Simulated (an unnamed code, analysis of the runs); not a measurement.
# From contact to tunnelling in a linear Sn-Te chain, part 4 of 5

Aim: how does the conductance of a linear Sn-Te chain fall as one bond is opened?

unnamed code; DFT PBE, plane waves, PAW; relaxation of a chain's period (the session's first sound run).

So far, conductance of the junction (G₀): step 4 (the open system, stretch of the bond -0.2 Å) 1.92; step 5 (stretch of the bond 0.3 Å) 1.81; step 7 (stretch of the bond 0.7 Å) 1.23; step 8 (stretch of the bond 1.2 Å) 0.583; step 9 (stretch of the bond 1.8 Å) 0.187.

**10. Conductance and thermopower from T(E)**

This step: Landauer integrals over the computed T(E), interpolated linearly between its energies (analysis of the runs above).

Numbers from this step:

* conductance at 300 K, interpolated from T(E): 0.1868 G₀
* thermopower at 300 K: -0.6258 μV/K
* Lorenz number over L0: 0.9712
* spin polarisation of the transmission: 20.45 %

T(E) held rigid; rough near sharp steps of T(E). Table of conductance at 300 K by shift of the leads' level:

shift of the leads' level (eV), conductance at 300 K (G₀) and a bar:
```
     -1.6      0.076 #######
     -1.4      0.081 ########
     -1.2      0.087 #########
     -1.0      0.093 #########
     -0.8      0.100 ##########
     -0.6      0.109 ###########
     -0.4      0.121 #############
     -0.2      0.140 ###############
      0.0      0.187 #####################
      0.2      0.193 #####################
      0.4      0.249 ############################
      0.6      0.264 ##############################
      0.8      0.133 ##############
      1.0      0.072 #######
      1.2      0.094 ##########
      1.4      0.077 #######
      1.6      0.015
```

T(E) held rigid; rough near sharp steps of T(E). Table of thermopower at 300 K by shift of the leads' level:

```tsv
shift of the leads' level (eV)	thermopower at 300 K (μV/K)
-1.65	-2.98
-1.55	-2.23
-1.45	-2.54
-1.40	-2.68
-1.30	-2.64
-1.20	-2.57
-1.10	-2.56
-1.05	-2.58
-0.95	-2.67
-0.85	-2.81
-0.75	-3.00
-0.65	-3.22
-0.60	-3.33
-0.50	-3.58
-0.40	-3.84
-0.30	-4.65
-0.20	-11.4
-0.15	-15.4
-0.05	-5.89
0.05	0.374
0.15	-2.95
0.20	-4.93
0.30	-9.43
0.40	-11.3
0.50	-1.27
0.60	5.29
0.65	9.74
0.75	39.7
0.85	49.1
0.95	0.316
1.05	-9.82
1.10	-10.3
1.20	-9.90
1.30	-4.05
1.40	54.0
1.45	55.4
1.55	61.8
1.65	143
```

The two levels move by half the bias each and T(E) is held rigid. Table of current from the zero-bias T(E) by bias:

```tsv
bias (V)	current from the zero-bias T(E) (μA)
0.000	0
0.100	1.44
0.200	2.85
0.300	4.21
0.400	5.51
0.500	6.80
0.600	8.10
0.700	9.44
0.800	10.8
0.900	12.3
1.000	13.8
1.100	15.3
1.200	16.8
1.300	18.2
1.400	19.5
1.500	20.7
1.600	21.7
1.700	22.6
1.800	23.3
1.900	23.9
2.000	24.5
```

The thermopower is -0.626 μV/K. The Lorenz ratio is 0.97, where the Wiedemann-Franz law gives 1. Moving the level by up to 0.1 eV either way gives -13 to 0.37 μV/K.

**11. Transmission between the leads, stretch of the bond 2.5 Å**

This step: DFT PBE, plane waves, PAW; transmission of a junction in a chain (unnamed code).

The bond is now opened by 2.5 Å, the other bonds kept.

The cell differs from the one that the last finished run ended in (c 35.595 → 36.295 Å).

input.yaml reads:

```yaml
crystal:
  lattice:
    - [7.5, 0.0, 0.0]
    - [0.0, 7.5, 0.0]
    - [0.0, 0.0, 36.2949183028]
  atoms:
    - { symbol: Sn, position: [0.5, 0.5, 0.0], spin: 0.15 }
    - { symbol: Te, position: [0.5, 0.5, 0.077593319] }
    - { symbol: Sn, position: [0.5, 0.5, 0.155186639], spin: 0.15 }
    - { symbol: Te, position: [0.5, 0.5, 0.232779958] }
    - { symbol: Sn, position: [0.5, 0.5, 0.310373278], spin: 0.15 }
    - { symbol: Te, position: [0.5, 0.5, 0.387966597] }
    - { symbol: Sn, position: [0.5, 0.5, 0.534440083], spin: 0.15 }
    - { symbol: Te, position: [0.5, 0.5, 0.612033403] }
    - { symbol: Sn, position: [0.5, 0.5, 0.689626722], spin: 0.15 }
    - { symbol: Te, position: [0.5, 0.5, 0.767220042] }
    - { symbol: Sn, position: [0.5, 0.5, 0.844813361], spin: 0.15 }
    - { symbol: Te, position: [0.5, 0.5, 0.922406681] }
magnetization:
  spin_polarized: true
kpoints:
  mp_grid: { grid: [1, 1, 4] }
scf:
  occupations: { method: fermi_dirac, width: 0.05 }
hamiltonian:
  xc: pbe
output:
  transmission:
    e_range: [-2, 2]
    de: 0.035
    kmesh: [1, 1]
    reduced_basis: true
    leads: [[10, 0]]
  dos: { projected: true, e_range: [-4, 3] }
  write_potential: true
  write_density: true
  volumetric_format: npy
```

Run with:

```console
$ dft run input.yaml --threads 4 --pin off --max-ram 8192MiB --backend cpu --events-out ev --progress --plain --runs-dir out
```

Numbers of over 12 decimals in the logs are rounded to 6 here.

Log:

```text
[...]
Crystal: 12 atoms, lattice volume = 2041.589 Å³
Basis set: ecut = 420 eV, 40017 PW (Γ)
Bands: 109, of which v1, the nominal top of the filled ones, is band 90 counted from 1 (89 counted from 0)
Symmetry: 8 space group operations
[...]
k-points: 3 of 4 (time reversal used)
[...]
Starting moments: Σ|m| = 0.9 μB on 6 of 12 sites
[...]
filled         : 22.3 meV over the level at which it is neutral
    channels       : 3.000000e0 up, 1.000000e0 down
[...]
junction   : crystal 0 to crystal 0, 1.41 to 32.07 Å
    transmission   : 5.083671e-2 up, 3.840213e-2 down
[...]
conductance    : 6.1233e12 S/m² at 300 K (6.0969e12 on every other energy)
[...]
resistance     : 1.5902e-1 Ω µm² beyond half of each lead's own
[key lines of the parts left out:]
SCF converged after 40 iterations
Magnetization: 1.9763 μB (90.9882 up, 89.0118 down)
Free energy (F): -78015.764676 eV
Fermi energy:    -1.747290 eV
```

The job ended after 3.4 min (4 threads of Arm Neoverse V1, shared host; peak memory 4.1 GiB).

The conductance is 0.0445 G₀, with 3 spin-up and 1 spin-down channels open in the lead. The conductance is 0.24 times that of the last run that gave one. The lead's Hamiltonian steps by 174.4 meV, which the program calls too much for a lead. The largest term of the program's error estimate is 21 %.

**12. Transmission, stretch of the bond 3.3 Å**

The bond is now opened by 3.3 Å, the other bonds kept.

The cell differs from the one that the last finished run ended in (c 36.295 → 37.095 Å).

input.yaml, the sections that differ from step 11:

```yaml
crystal:
  lattice:
    - [7.5, 0.0, 0.0]
    - [0.0, 7.5, 0.0]
    - [0.0, 0.0, 37.0949183028]
  atoms:
    - { symbol: Sn, position: [0.5, 0.5, 0.0], spin: 0.15 }
    - { symbol: Te, position: [0.5, 0.5, 0.075919919] }
    - { symbol: Sn, position: [0.5, 0.5, 0.151839838], spin: 0.15 }
    - { symbol: Te, position: [0.5, 0.5, 0.227759757] }
    - { symbol: Sn, position: [0.5, 0.5, 0.303679676], spin: 0.15 }
    - { symbol: Te, position: [0.5, 0.5, 0.379599595] }
    - { symbol: Sn, position: [0.5, 0.5, 0.544480486], spin: 0.15 }
    - { symbol: Te, position: [0.5, 0.5, 0.620400405] }
    - { symbol: Sn, position: [0.5, 0.5, 0.696320324], spin: 0.15 }
    - { symbol: Te, position: [0.5, 0.5, 0.772240243] }
    - { symbol: Sn, position: [0.5, 0.5, 0.848160162], spin: 0.15 }
    - { symbol: Te, position: [0.5, 0.5, 0.924080081] }
# magnetization, kpoints, scf, hamiltonian, output: as in step 11
```

Log:

```text
[...]
Crystal: 12 atoms, lattice volume = 2086.589 Å³
Basis set: ecut = 420 eV, 40827 PW (Γ)
Bands: 109, of which v1, the nominal top of the filled ones, is band 90 counted from 1 (89 counted from 0)
Symmetry: 8 space group operations
[...]
k-points: 3 of 4 (time reversal used)
[...]
Starting moments: Σ|m| = 0.9 μB on 6 of 12 sites
[...]
filled         : 59.1 meV under the level at which it is neutral
    channels       : 3.000000e0 up, 1.000000e0 down
[...]
junction   : crystal 0 to crystal 0, -1.41 to 30.05 Å
    transmission   : 8.736156e-3 up, 7.286413e-3 down
[...]
conductance    : 1.1205e12 S/m² at 300 K (1.1237e12 on every other energy)
[...]
resistance     : 8.8801e-1 Ω µm² beyond half of each lead's own
[key lines of the parts left out:]
SCF converged after 47 iterations
Magnetization: 1.9758 μB (90.9879 up, 89.0121 down)
Free energy (F): -78015.740055 eV
Fermi energy:    -1.806442 eV
```

Elapsed: 3.9 min, on 4 threads; peak memory 4.2 GiB.

The conductance is 0.00813 G₀, with 3 spin-up and 1 spin-down channels open in the lead. The conductance is 0.18 times that of the last run that gave one. The lead's Hamiltonian steps by 151.2 meV, which the program calls too much for a lead. The largest term of the program's error estimate is 33 %.

**13. The open system, stretch of the bond 4.2 Å**

The bond is now opened by 4.2 Å, the other bonds kept.

The cell differs from the one that the last finished run ended in (c 37.095 → 37.995 Å).

input.yaml, the sections that differ from step 12:

```yaml
crystal:
  lattice:
    - [7.5, 0.0, 0.0]
    - [0.0, 7.5, 0.0]
    - [0.0, 0.0, 37.9949183028]
  atoms:
    - { symbol: Sn, position: [0.5, 0.5, 0.0], spin: 0.15 }
    - { symbol: Te, position: [0.5, 0.5, 0.074121575] }
    - { symbol: Sn, position: [0.5, 0.5, 0.14824315], spin: 0.15 }
    - { symbol: Te, position: [0.5, 0.5, 0.222364725] }
    - { symbol: Sn, position: [0.5, 0.5, 0.296486301], spin: 0.15 }
    - { symbol: Te, position: [0.5, 0.5, 0.370607876] }
    - { symbol: Sn, position: [0.5, 0.5, 0.555270549], spin: 0.15 }
    - { symbol: Te, position: [0.5, 0.5, 0.629392124] }
    - { symbol: Sn, position: [0.5, 0.5, 0.703513699], spin: 0.15 }
    - { symbol: Te, position: [0.5, 0.5, 0.777635275] }
    - { symbol: Sn, position: [0.5, 0.5, 0.85175685], spin: 0.15 }
    - { symbol: Te, position: [0.5, 0.5, 0.925878425] }
# magnetization, kpoints, scf, hamiltonian, output: as in step 12
```

Log:

```text
[...]
Crystal: 12 atoms, lattice volume = 2137.214 Å³
Basis set: ecut = 420 eV, 41815 PW (Γ)
Bands: 109, of which v1, the nominal top of the filled ones, is band 90 counted from 1 (89 counted from 0)
Symmetry: 8 space group operations
[...]
k-points: 3 of 4 (time reversal used)
[...]
Starting moments: Σ|m| = 0.9 μB on 6 of 12 sites
[...]
filled         : 22.5 meV over the level at which it is neutral
    channels       : 3.000000e0 up, 1.000000e0 down
[...]
junction   : crystal 0 to crystal 0, 1.41 to 33.77 Å
    transmission   : 1.243660e-3 up, 1.069763e-3 down
[...]
conductance    : 1.6004e11 S/m² at 300 K (1.5936e11 on every other energy)
[...]
resistance     : 6.2440e0 Ω µm² beyond half of each lead's own
[key lines of the parts left out:]
SCF converged after 47 iterations
Magnetization: 1.9755 μB (90.9878 up, 89.0122 down)
Free energy (F): -78015.725753 eV
Fermi energy:    -1.869553 eV
```

Elapsed: 4.1 min, on 4 threads; peak memory 4.2 GiB; 14 min of CPU time.

The conductance is 0.00116 G₀, with 3 spin-up and 1 spin-down channels open in the lead. The conductance is 0.14 times that of the last run that gave one. The lead's Hamiltonian steps by 171.1 meV, which the program calls too much for a lead. The largest term of the program's error estimate is 31 %.

**14. Comparing the runs**

Times are for 4 threads of Arm Neoverse V1, shared host. The runs compared:

```tsv
no.	stretch of the bond (Å)	conductance at 300 K (G₀)	time	memory (GiB)
1	-0.2	1.923	3.1 min	3.8
2	0.3	1.814	2.9 min	3.9
3	0.7	1.234	3 min	3.9
4	1.2	0.5834	3.3 min	4.0
5	1.8	0.1869	3.2 min	4.0
6	2.5	0.04445	3.4 min	4.1
7	3.3	0.008135	3.9 min	4.2
8	4.2	0.001162	4.1 min	4.2
```

The runs together, line spin up. Table of transmission, spin up by energy, zero at the Fermi level:

```tsv
energy (eV)	-0.2	0.3	1.2	1.8	3.3	4.2
-2.000	1.55	1.07	0.253	0.0614	0.00131	1.2e-4
-1.790	2.28	1.52	0.277	0.0695	0.00155	1.5e-4
-1.615	2.48	1.54	0.281	0.0756	0.00176	1.8e-4
-1.510	2.55	1.57	0.285	0.0778	0.00190	2.0e-4
-1.405	2.31	1.43	0.291	0.0804	0.00206	2.2e-4
-1.195	0.973	0.931	0.300	0.0867	0.00243	2.7e-4
-0.985	0.973	0.934	0.317	0.0935	0.00291	3.4e-4
-0.810	0.974	0.935	0.333	0.100	0.00341	4.2e-4
-0.600	0.974	0.937	0.354	0.110	0.00416	5.3e-4
-0.390	0.974	0.939	0.376	0.122	0.00511	6.9e-4
-0.215	0.974	0.940	0.395	0.135	0.00607	8.6e-4
-0.145	2.81	2.93	0.402	0.168	0.00651	9.9e-4
-0.110	2.87	2.86	1.83	0.200	0.00674	0.00109
-0.075	2.88	2.79	1.05	0.228	0.0103	0.00118
-0.005	2.87	2.68	0.727	0.228	0.00874	0.00124
0.205	2.83	2.55	0.603	0.209	0.00972	0.00149
0.415	2.82	2.56	0.613	0.224	0.0114	0.00185
0.590	2.82	2.56	0.599	0.236	0.0122	0.00212
0.800	2.71	2.39	0.438	0.0434	0.00918	0.00171
1.010	1.86	1.66	0.189	0.0423	9.0e-4	1.0e-4
1.185	1.82	1.71	0.289	0.0442	0.00135	1.4e-4
1.360	1.55	1.21	0.423	0.141	0.00528	5.0e-4
1.395	1.26	0.848	0.261	0	0.00587	0.00115
1.605	0	0	0	0	0	0
1.815	0	0	0	0	0	0
```

**15. Fit**

This step: exponential fit of the tunnelling conductance (analysis of the runs above).

A straight line through the logarithm tests for exponential decay.

Table of conductance of the junction by stretch of one bond:

```tsv
stretch of one bond (Å)	conductance of the junction (G₀)
1.800	0.187
2.500	0.0445
3.300	0.00813
4.200	0.00116
```

Least-squares line through the logarithm of the conductance of the junction (ln values against stretch of one bond). The fit:

```tsv
slope	intercept	r.m.s. residual	points
-2.119	2.161	0.0216	4
```

By hand, from the two widest gaps: β = ln(0.00813 / 0.00116) / 0.9 Å = 2.16 per Å. With G ∝ exp(−2κd), κ = 1.081 Å⁻¹, and a flat barrier of ħ²κ²/2m = 3.81 eV·Å² × κ² = 4.45 eV would give it.

**16. A varied input**

This step: DFT PBE, plane waves, PAW; transmission of a junction in a chain; changed: output.transmission.e_range = [-0.02, 0.02], output.transmission.de = 0.01, scf.max_iter = 50 (unnamed code).

The input of the transmission run (1.2 Å) is made doubtful on purpose.

input.yaml reads:

```yaml
crystal:
  lattice:
    - [7.5, 0.0, 0.0]
    - [0.0, 7.5, 0.0]
    - [0.0, 0.0, 34.9949183028]
  atoms:
    - { symbol: Sn, position: [0.5, 0.5, 0.0], spin: 0.15 }
    - { symbol: Te, position: [0.5, 0.5, 0.080475776] }
    - { symbol: Sn, position: [0.5, 0.5, 0.160951551], spin: 0.15 }
    - { symbol: Te, position: [0.5, 0.5, 0.241427327] }
    - { symbol: Sn, position: [0.5, 0.5, 0.321903102], spin: 0.15 }
    - { symbol: Te, position: [0.5, 0.5, 0.402378878] }
    - { symbol: Sn, position: [0.5, 0.5, 0.517145346], spin: 0.15 }
    - { symbol: Te, position: [0.5, 0.5, 0.597621122] }
    - { symbol: Sn, position: [0.5, 0.5, 0.678096898], spin: 0.15 }
    - { symbol: Te, position: [0.5, 0.5, 0.758572673] }
    - { symbol: Sn, position: [0.5, 0.5, 0.839048449], spin: 0.15 }
    - { symbol: Te, position: [0.5, 0.5, 0.919524224] }
magnetization:
  spin_polarized: true
kpoints:
  mp_grid: { grid: [1, 1, 4] }
scf:
  occupations: { method: fermi_dirac, width: 0.05 }
  max_iter: 50
hamiltonian:
  xc: pbe
output:
  transmission:
    e_range: [-0.02, 0.02]
    de: 0.01
    kmesh: [1, 1]
    reduced_basis: true
    leads: [[10, 0]]
  dos: { projected: true, e_range: [-4, 3] }
  write_potential: true
  write_density: true
  volumetric_format: npy
```

Log:

```text
[...]
Crystal: 12 atoms, lattice volume = 1968.464 Å³
Basis set: ecut = 420 eV, 38533 PW (Γ)
Bands: 109, of which v1, the nominal top of the filled ones, is band 90 counted from 1 (89 counted from 0)
Symmetry: 8 space group operations
[...]
k-points: 3 of 4 (time reversal used)
[...]
Starting moments: Σ|m| = 0.9 μB on 6 of 12 sites
[...]
SCF iter   1: F=—  HF=-78018.989809 eV  |F-HF|=—  |Δ(HF+E_count)|=         —  Δρ=7.26e-3 (↑7.26e-3 ↓6.59e-3)  dr2=1.58e1  dr2_m=8.39e-2  M=0.135 μB ∫|m|=0.164 μB  β_m=0.30  ethr=3.10e-3  ⟨swp⟩=6.3  Hψ=2453  notcnv=0
[...]
SCF iter  37: F=-78015.912915 eV  HF=-78015.912915 eV  |F-HF|=3.10e-9  |Δ(HF+E_count)|=  7.13e-10  Δρ=1.09e-7 (↑1.09e-7 ↓7.71e-8)  dr2=3.56e-9  dr2_m=1.32e-10  M=1.986 μB ∫|m|=2.762 μB  ethr=3.58e-12  ⟨swp⟩=3.0  Hψ=1004  notcnv=0
SCF 1 converged in 37 iterations: F = -78015.912915 eV  dr2 = 3.56e-9
[...]
transmission: 88 of 528 steps passed
transmission: 132 of 528 steps passed
[...]
transmission: 528 of 528 steps passed
[...]
SCF converged after 37 iterations
Magnetization: 1.9861 μB (90.9930 up, 89.0070 down)
Absolute magnetization: 2.7811 μB (∫|ρ↑−ρ↓|, with the PAW one-centre terms)
[...]
Per-site moments (μB) at R_I (Å): [(0.133128, 1.161700), (-0.031085, 1.161700), (0.083835, 1.161700), (-0.013951, 1.161700), (0.014445, 1.161700), (-0.018072, 1.161700), (0.185720, 1.161700), (-0.070685, 1.161700), (0.155710, 1.161700), (-0.050293, 1.161700), (0.136595, 1.161700), (-0.039835, 1.161700)]
Free energy (F): -78015.912915 eV
[...]
Internal energy: -78015.836891 eV  (E = F + TS)
E sigma→0 (E₀):  -78015.874903 eV
Entropy (-TS):   -0.076025 eV (-6.335 meV/atom)
Fermi energy:    -1.637411 eV
[...]
--- Band table (eV; the first three rows and the last of 6) ---
  k-point 0 ↑: bands = [... 86 lower, -2.5951, -2.5951, -2.3329, -1.7565, -1.7565, -1.4952, -1.4952, -1.1895, ... 15 higher]
  k-point 1 ↑: bands = [... 86 lower, -2.5970, -2.5970, -2.1296, -1.7409, -1.7409, -1.5296, -1.5296, -1.1720, ... 15 higher]
  k-point 2 ↑: bands = [... 86 lower, -2.5989, -2.5989, -1.9131, -1.7209, -1.7209, -1.5650, -1.5650, -1.3723, ... 15 higher]
  k-point 2 ↓: bands = [... 86 lower, -2.5990, -2.5990, -1.8266, -1.3668, -1.3668, -1.2950, -1.2134, -1.2134, ... 15 higher]
--- Transmission ---
  basis      : 497 plane waves across, 44 finite elements along
  points     : 1, standing for a mesh of 1 x 1
[...]
channels       : 3.000000e0 up, 1.000000e0 down
    conductance    : none, the energies end too early or step too widely for 300 K: set another output.transmission.e_range or a lower de, or, where they end at an eighth of basis.ecutwfc, a higher one
  junction   : crystal 0 to crystal 0, -1.41 to 27.95 Å
    transmission   : 7.170361e-1 up, 4.138427e-1 down
[...]
```

It took 2.5 min on 4 threads; peak memory 3.9 GiB; 8.3 min of CPU time.

Residual by cycle:

cycle, log10 residual and a bar from the least value:
```
        1        1.2 ##############################
        4        0.8 #############################
        8        0.2 ###########################
       11       -1.9 ####################
       14       -0.8 ########################
       17       -1.3 ######################
       21       -3.0 #################
       24       -4.7 ############
       27       -5.7 #########
       30       -6.4 ######
       34       -7.2 ####
       37       -8.4
```

The run finished. A setting was moved off its sound value on purpose, so it serves as a test and not as the result.

The fault put into the input: a range too narrow for a conductance (output.transmission.e_range = [-0.02, 0.02] and output.transmission.de = 0.01).

(Continued in part 5 of 5.)

[Logs are printed without paths, hosts, clocks, repeated set-up lines and the standing remarks that a program may print on its own settings, such as how far it seeks lower states.]

[Hosts, paths, dates, database ids (printed as entryN), source tags and the programs' standing remarks are cut or masked in the printed files.]
